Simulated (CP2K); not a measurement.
Consider urea at its PBE geometry (Å).

```xyz
8

N     0.9608   -0.1753    0.6919
C     0.0948    0.4558   -0.1977
N    -1.0536   -0.2714   -0.4969
O     0.3229    1.5655   -0.6811
H     0.9690   -1.1903    0.7199
H     1.8781    0.2573    0.7289
H    -1.7655    0.2838   -0.9603
H    -1.4064   -0.9254    0.1952
```

Method: CP2K XAS_TDP, all-electron GAPW, PBEh(45%), aug-cc-pVDZ, TDA, GW2X-corrected core level, no relativity.

**Question.** Where do the O K-edge lines lie, and how strong are they?

Leading lines: O4 532.88 eV. The leading line of an atom is its first one with 35 % of the strongest within 2.5 eV of its lowest line over the strength cut. Core ionisation energies at this level: O4 536.83 eV.

The first six lines of each atom with a strength over 0.0015:

| atom | energy (eV) | states | strength, one atom | above the computed threshold |
| --- | --- | --- | --- | --- |
| O4 (bonded to C) | 532.88 | 1 | 0.0342 |  |
|  | 535.75 | 1 | 0.0033 |  |
|  | 536.07 | 1 | 0.0017 |  |
|  | 537.57 | 1 | 0.0021 | yes |
|  | 538.04 | 1 | 0.0055 | yes |
|  | 538.83 | 1 | 0.0084 | yes |

Lines are vertical, at one geometry, with no vibrational structure. GW2X ionisation energies and lines can be off by 1 to 2 eV either way, and a good line position may hide errors that cancel. These values hold no scalar relativity, about 0.4 eV for O 1s. Rydberg lines, and the discretised continuum above threshold, depend on the basis and the box.

Run time: 12 s on 2 threads of Arm Neoverse V1, shared host (CP2K, core-level spectrum, PBEh(45%), all-electron, CH4N2O, 8 atoms, basis aug-cc-pVDZ).

[Banner, clock and machine lines of the logs are left out without a mark of their own.]

[Logs are printed without paths, hosts, clocks, repeated set-up lines and the standing remarks that a program may print on its own settings, such as how far it seeks lower states.]

[Hosts, paths, dates, database ids (printed as entryN), source tags and the programs' standing remarks are cut or masked in the printed files.]
